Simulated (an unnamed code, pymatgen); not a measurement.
**What cell gives these lines?**

A single-phase powder gives the lines below with neutrons of λ = 1 Å. It contains Pt, Mn and C.

Calculated pattern (pymatgen): kinematic powder neutron diffraction, constant wavelength, bound coherent scattering lengths of natural elements, Lorentz factor 1/(sin² θ cos θ), nuclear scattering alone, no thermal factor. Listed are lines of intensity 2 or more between 1° and 85°.

| 2θ (°) | I |
| --- | --- |
| 14.631 | 11.1 |
| 20.749 | 100.0 |
| 25.483 | 7.6 |
| 33.086 | 9.2 |
| 36.348 | 69.0 |
| 44.916 | 6.6 |
| 47.490 | 43.0 |
| 49.963 | 6.7 |
| 54.660 | 3.8 |
| 56.907 | 63.9 |
| 63.339 | 6.1 |
| 65.400 | 39.0 |
| 67.427 | 4.2 |
| 71.398 | 5.2 |
| 73.347 | 22.3 |
| 79.089 | 2.9 |
| 80.976 | 59.7 |
| 82.853 | 4.4 |

Q: What are the crystal system, the lattice parameters and the possible space groups?

Take 1/d² = (2 sin θ/λ)² for each line. The values are whole multiples N of one number, 0.064857 Å⁻², so the metric is cubic with N = h² + k² + l².

```
2θ (°)  1/d² (Å⁻²)   N       hkl  a = d√N (Å)
14.631     0.06485   1       100       3.9267
20.749     0.12972   2       110       3.9266
25.483     0.19457   3       111       3.9266
33.086     0.32430   5       210       3.9266
36.348     0.38914   6       211       3.9267
44.916     0.58371   9  221, 300       3.9266
47.490     0.64856  10       310       3.9267
49.963     0.71344  11       311       3.9266
54.660     0.84315  13       320       3.9266
56.907     0.90800  14       321       3.9266
63.339     1.10258  17  322, 410       3.9266
65.400     1.16744  18  411, 330       3.9266
67.427     1.23228  19       331       3.9266
71.398     1.36202  21       421       3.9266
73.347     1.42685  22       332       3.9266
79.089     1.62143  25  430, 500       3.9266
80.976     1.68630  26  431, 510       3.9266
82.853     1.75117  27  511, 333       3.9266
```

Cell: a = 3.9266 Å; volume 60.5 Å³.

In the true structure no condition holds for general hkl: the lattice is primitive. The space group sets no further condition on zones or rows. Absences alone leave P23, Pm-3, P432, P-43m and Pm-3m; intensities must choose among them.

The lines alone don't give the cell's content. In the model, 1 formula unit of Mn3PtC fills the cell, 12.1 Å³ a site, density 10.20 g/cm³.

The pattern was computed from this structure, Mn₃PtC, Pm-3m (no. 221):

| site | atom | x | y | z |
| --- | --- | --- | --- | --- |
| 1a | Pt | 0 | 0 | 0 |
| 3c | Mn | 1/2 | 1/2 | 0 |
| 1b | C | 1/2 | 1/2 | 1/2 |

The structure is made up (other elements in a known structure type) and was relaxed with DFT (PBE) in that symmetry; it need not be stable.

Wall times of the underlying runs (Mn3PtC), all on 4 threads of Intel Xeon Platinum 8259CL at 2.50GHz (Skylake/Cascade Lake), shared host:

| program | run | level | atoms | k-mesh | cutoff | wall time |
| --- | --- | --- | --- | --- | --- | --- |
| pymatgen | neutron powder pattern | – | – | – | – | 1.8 s |
| unnamed code | cell relaxation | PBE, spin-polarised | 5 | 7×7×7 | 420 eV | 14 s |

[Logs are printed without paths, hosts, clocks, repeated set-up lines and the standing remarks that a program may print on its own settings, such as how far it seeks lower states.]

[A formula made up here can match a known compound.]
